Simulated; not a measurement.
# From PBE to G0W0: GaN (honeycomb bilayer), part 2 of 2

How far does one-shot GW move the PBE gap of GaN (honeycomb bilayer)?

PBE, then G0W0 on it, plane waves, PAW. Known limits of the many-body steps: not at the basis limit; coarse mesh for a sheet; no spin-orbit coupling.

So far. Step 2 (The PBE band structure): The gap is indirect, with the least direct gap 0.34 eV higher. Step 3 (The quasiparticle correction): The gap on the mesh goes from 2.10 eV to 3.75 eV, a correction of +1.65 eV. Between the two edge states, bare exchange in place of the xc potential would open the gap by 7.74 eV, and correlation takes back 6.09 eV. The start differs from the 2.04 eV found before because this mesh misses an edge.

### Step 3. The quasiparticle correction (continued)

Level of this step: G0W0 on PBE, plane waves, PAW; PAW set soft_1.

Limits: finite bands, cutoff and mesh; coarse mesh for a sheet; no spin-orbit coupling. v1 is the top filled band, c1 the lowest empty one. The levels before and after the correction (eV, zero at the valence-band top of each column):

```tsv
	conduction bottom	valence top
Kohn-Sham	2.10	0.00
G0W0	3.75	0.00
```

```tsv
	level	occupation	energy (eV)
Kohn-Sham	Γ v2-v1	2	-0.278
Kohn-Sham	Γ c1	0	2.104
Kohn-Sham	Γ c2	0	3.699
Kohn-Sham	(0.167 0.167 0) v2	2	-1.672
Kohn-Sham	(0.167 0.167 0) v1	2	0.000
Kohn-Sham	(0.167 0.167 0) c1	0	4.855
Kohn-Sham	(0.167 0.167 0) c2	0	4.861
G0W0	Γ v2-v1	2	-0.283
G0W0	Γ c1	0	3.755
G0W0	Γ c2	0	5.689
G0W0	(0.167 0.167 0) v2	2	-1.780
G0W0	(0.167 0.167 0) v1	2	0.000
G0W0	(0.167 0.167 0) c1	0	6.583
G0W0	(0.167 0.167 0) c2	0	6.396
```

The parts of the quasiparticle energy at the two band edges (eV; QP = start + Σx + Σc − Vxc):

```tsv
run	edge	start	Σx	Σc	Vxc	Z	QP
G0W0	valence top	-5.39	-21.13	3.09	-17.33	0.75	-6.10
G0W0	conduction bottom	-3.29	-9.84	-2.99	-13.77	0.80	-2.35
```

The mesh misses an edge: the PBE gap is 2.10 eV on it and 2.04 eV over path and its own mesh together. Taking the shift of +1.65 eV as rigid gives 3.69 eV for the zone.

### Step 4. Spin-orbit coupling

Spin-orbit coupling can split or shift the edges; a non-collinear run measures by how much.

This step: DFT, PBE with spin-orbit coupling, plane waves, PAW; PAW set soft_1.

Input file input.yaml:

```yaml
crystal:
  lattice:
    - [3.2666679666, 0.0, 0.0]
    - [-1.6333339833, 2.8290174448, 0.0]
    - [0.0, 0.0, 28.1]
  atoms:
    - { symbol: Ga, position: [0.3333333333, 0.6666666667, 0.4589579169] }
    - { symbol: "N", position: [0.6666666667, 0.3333333333, 0.4564219099] }
    - { symbol: Ga, position: [0.6666666667, 0.3333333333, 0.5410420831] }
    - { symbol: "N", position: [0.3333333333, 0.6666666667, 0.5435780901] }
  periodic: [true, true, false]
kpoints:
  mp_grid: { grid: [6, 6, 1] }
  band_path:
    path:
      - [0.0, 0.0, 0.0]
      - [0.5, 0.0, 0.0]
      - [0.3333333333, 0.3333333333, 0.0]
      - [0.2, 0.2, 0.0]
    npoints: 1
hamiltonian:
  xc: pbe
  pseudopotentials: { kind: paw_fr, paw: { folder: soft_1 } }
scf:
  occupations: { method: fixed }
  n_extra_bands: 10
magnetization:
  noncollinear: true
  spin_orbit: true
output:
  eigenvalues: true
```

On the command line:

```sh
dft run input.yaml --threads 4 --pin off --max-ram 17510MiB --backend cpu --events-out ev --progress --plain --runs-dir out
```

Numbers of over 12 decimals in the logs are rounded to 6 here.

The log of the run:

```text
[...]
non-collinear run that drives no moment, with spin-orbit: no starting moment large enough to seed its density (crystal.atoms[].spin), no starting occupations that ask for one, no magnetisation constraint and no magnetic field, so the semilocal B_xc is pinned to zero
Crystal: 4 atoms, lattice volume = 259.685 Å³
Basis set: ecut = 420 eV, 5169 PW (Γ)
Bands: 46, of which v1, the nominal top of the filled ones, is band 36 counted from 1 (35 counted from 0)
Symmetry: 12 space group operations + 12 with time reversal
[...]
k-points: 7 of 36
Projection manifold: j_resolved (fully-relativistic pseudo-atomic orbitals)
[...]
SCF iter   1: F=—  HF=-8339.530291 eV  |F-HF|=—  |Δ(HF+E_count)|=         —  Δρ=7.25e-2  dr2=1.67e1  dr2_m=0.00e0 (ungated)  ethr=3.10e-3  |M|=0.00e0 ∫|m|=0.00e0 μB  |m|>n=0.0e0 m-floor=0.0e0 τ_xc=0.0e0  β_m=0.30  ⟨swp⟩=6.3  Hψ=874  notcnv=0  defer=38
[...]
SCF iter   8: F=-8334.820067 eV  HF=-8334.820067 eV  |F-HF|=2.84e-9  |Δ(HF+E_count)|=   1.50e-7  Δρ=3.38e-6  dr2=2.62e-8  dr2_m=0.00e0 (ungated)  ethr=2.78e-10  |M|=0.00e0 ∫|m|=0.00e0 μB  |m|>n=0.0e0 m-floor=0.0e0 τ_xc=0.0e0  ⟨swp⟩=40.9  Hψ=1442  notcnv=0
SCF 1 converged in 8 iterations: F = -8334.820067 eV  dr2 = 2.62e-8
[...]
SCF converged after 8 iterations
Magnetization: |M| = 0.0000 μB,  M = (+0.0000, +0.0000, +0.0000) μB
Absolute magnetization: 0.0000 μB (∫|m|)
  site 0: m = (+0.0000, +0.0000, +0.0000) μB, |m| = 0.0000 μB  (R = 0.78 Å)
  site 1: m = (+0.0000, +0.0000, +0.0000) μB, |m| = 0.0000 μB  (R = 0.78 Å)
  site 2: m = (+0.0000, +0.0000, +0.0000) μB, |m| = 0.0000 μB  (R = 0.78 Å)
  site 3: m = (+0.0000, +0.0000, +0.0000) μB, |m| = 0.0000 μB  (R = 0.78 Å)
Free energy (F): -8334.820067 eV
[...]
Internal energy: -8334.820067 eV  (E = F + TS)
E sigma→0 (E₀):  -8334.820067 eV
Fermi energy:    -5.395161 eV
[...]
--- Band table (eV; the first three rows and the last of 7) ---
  k-point 0: bands = [... 32 lower, -5.6773, -5.6773, -5.6692, -5.6692, -3.2906, -3.2906, -1.6963 (-1.6963°), -1.6963 (-1.6963°), ... 6 higher]
  k-point 1: bands = [... 32 lower, -6.0804, -6.0804, -5.7248, -5.7248, -1.9290, -1.9290, -1.0090 (-1.0090°), -1.0090 (-1.0090°), ... 6 higher]
  k-point 2: bands = [... 32 lower, -6.8259, -6.8259, -5.4287, -5.4287, -0.9592, -0.9592, -0.4915, -0.4915, ... 6 higher]
  k-point 6: bands = [... 32 lower, -6.0253, -6.0253, -6.0188, -6.0188, 0.6957, 0.6957, 0.6988, 0.6988, ... 6 higher]
  ° read free of the cell's end (the report's vacuum.weakly_bound_levels)
```

Elapsed: 13 s, on 4 threads of Arm Neoverse N1, shared host; peak memory 1.1 GiB; 49 s of CPU time.

This step gave:

| Item | Value |
| --- | --- |
| gap | 2.041 eV |
| valence top at | k = (0.200, 0.200, 0.000) |
| conduction bottom at | Γ |
| least direct gap | 2.379 eV |
| cell height | 28.1 Å |
| thickness between outer atoms | 2.449 Å |
| ionisation potential (top face) | 5.331 eV |
| electron affinity (top face) | 3.290 eV |

The gap is that of PBE.

With spin-orbit coupling the PBE gap goes from 2.041 eV to 2.041 eV, a change of +0.0003 eV, read at the same corners and edge points and on the mesh. Added to the G0W0 gap, 3.691 eV (3.755 eV on the mesh, less 0.064 eV for edges off it), it gives 3.692 eV.

### Step 5. Summary of results

```yaml
pbe_gap: 2.04 eV, indirect
g0w0_gap_on_the_mesh: 3.75 eV, from k = (0.167, 0.167, 0.000) to k = Γ
g0w0_gap_over_the_zone_rigid_shift: 3.69 eV
with_the_spin_orbit_change: 3.69 eV
gw_settings: 6×6×1 mesh, 383 empty bands, screening to 75 eV, PAW set soft_1 files
known_limits: not at the basis limit; coarse mesh for a sheet
```

In words: The correction moves the gap on the mesh from 2.10 eV to 3.75 eV (+1.65 eV): the valence edge shifts by −0.71 eV and the conduction edge by +0.94 eV on the run's own scale; in a sheet such absolute shifts are far from their band limit. Z is 0.75 and 0.80 at the edges, as usual for well-defined quasiparticles. The GW step took 2.3 min, about 40 times the 3.4 s of the PBE step. The run is at finite bands, cutoff and mesh; with a second rung (172 bands and 41 eV gave 3.60 eV, 401 bands and 75 eV 3.75 eV), a line in one over the bands estimates the limit at 3.87 eV on this mesh. The mesh in the plane is coarse for a sheet; gap and any exciton binding can still move on denser ones.

[Paths, hosts, dates, memory and timing lines, banners, echoed tables and standing remarks are left out of the program output.]

[Logs are printed without paths, hosts, clocks, repeated set-up lines and the standing remarks that a program may print on its own settings, such as how far it seeks lower states.]

[Runs of the session that timed out or met a known fault of the program may be left out.]

[Cells called generated may have been cut or substituted from an entry of the Crystallography Open Database or the Materials Project.]

[Hosts, paths, dates, database ids (printed as entryN), source tags and the programs' standing remarks are cut or masked in the printed files.]
